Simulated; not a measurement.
# 2H-WSe2 under blue phosphorene, AB: gap against applied field, fitted and tested on a withheld row

System: 2H-WSe2 under blue phosphorene, AB, 2 Se, 1 W and 2 P in the cell. Cell as run: a = 3.242, b = 3.242, c = 25.533 Å, angles 90.0, 90.0, 120.0°, 5 atoms. From the study “Stack of 2H-WSe2 under blue phosphorene, shifted by a third of the diagonal in a perpendicular field”.

Method: plane-wave DFT, LDA, built-in PAW; response to a field along the normal, atoms held. Semilocal functionals give gaps that are too small, and excitons are not included. The field series itself is without spin-orbit coupling.

The smaller of the gaps on the path and on the k-mesh, counted as 0 under 0.03 eV.

The table, with one value held back:

```csv
applied field (V/Å),gap (eV)
-0.05,0.9048
0,0.9186
0.05,0.9320
0.1,0.9451
0.2,?
0.3,0.9942
```

Fit the rows given and predict the gap at applied field = 0.2 V/Å.

**Law.** A field shifts band edges to first order where they sit on different layers and to second order through mixing, so the gap is fitted as a parabola in the field. In symbols, E_g = c0 + c1 F + c2 F², with gap in eV.

**Fit.** Least squares on 5 rows gives c0 = 0.918575, c1 = 0.271939 and c2 = -0.066201.

| applied field (V/Å) | computed | fit | computed − fit |
| --- | --- | --- | --- |
| -0.05 | 0.9048 | 0.90481 | -0.00001 |
| 0 | 0.9186 | 0.91858 | 0.00002 |
| 0.05 | 0.9320 | 0.93201 | -0.00001 |
| 0.1 | 0.9451 | 0.94511 | -0.00001 |
| 0.3 | 0.9942 | 0.99420 | 0.00000 |

The linear term is 0.272 eV per V/Å and the quadratic one -0.0662 eV per (V/Å)².

**Prediction.** At applied field = 0.2 V/Å the law predicts 0.97031 eV. The computed value is 0.9703 eV, within one unit of its last digit of the prediction. The row lies between fitted rows, so this is an interpolation. The miss is of the size of the rounding of the printed values.

Wall times in the study that this comes from, which may hold more runs than are used here (LDA, P2WSe2, 5 atoms, k-mesh 18×18×1, cutoff 420 eV), all on 4 threads of Arm Neoverse V1, shared host:

| run | runs | wall time |
| --- | --- | --- |
| SCF, bands and DOS | 2 | 27 to 28 s each |
| SCF and bands | 4 | 15 to 17 s each |

[Logs are printed without paths, hosts, clocks, repeated set-up lines and the standing remarks that a program may print on its own settings, such as how far it seeks lower states.]

[Hosts, paths, dates, database ids (printed as entryN), source tags and the programs' standing remarks are cut or masked in the printed files.]

[Maps of the electrostatic potential energy from the program leave out the sawtooth potential of an applied field or a dipole correction, so their vacuum need not be flat; planar profiles and work functions include it.]
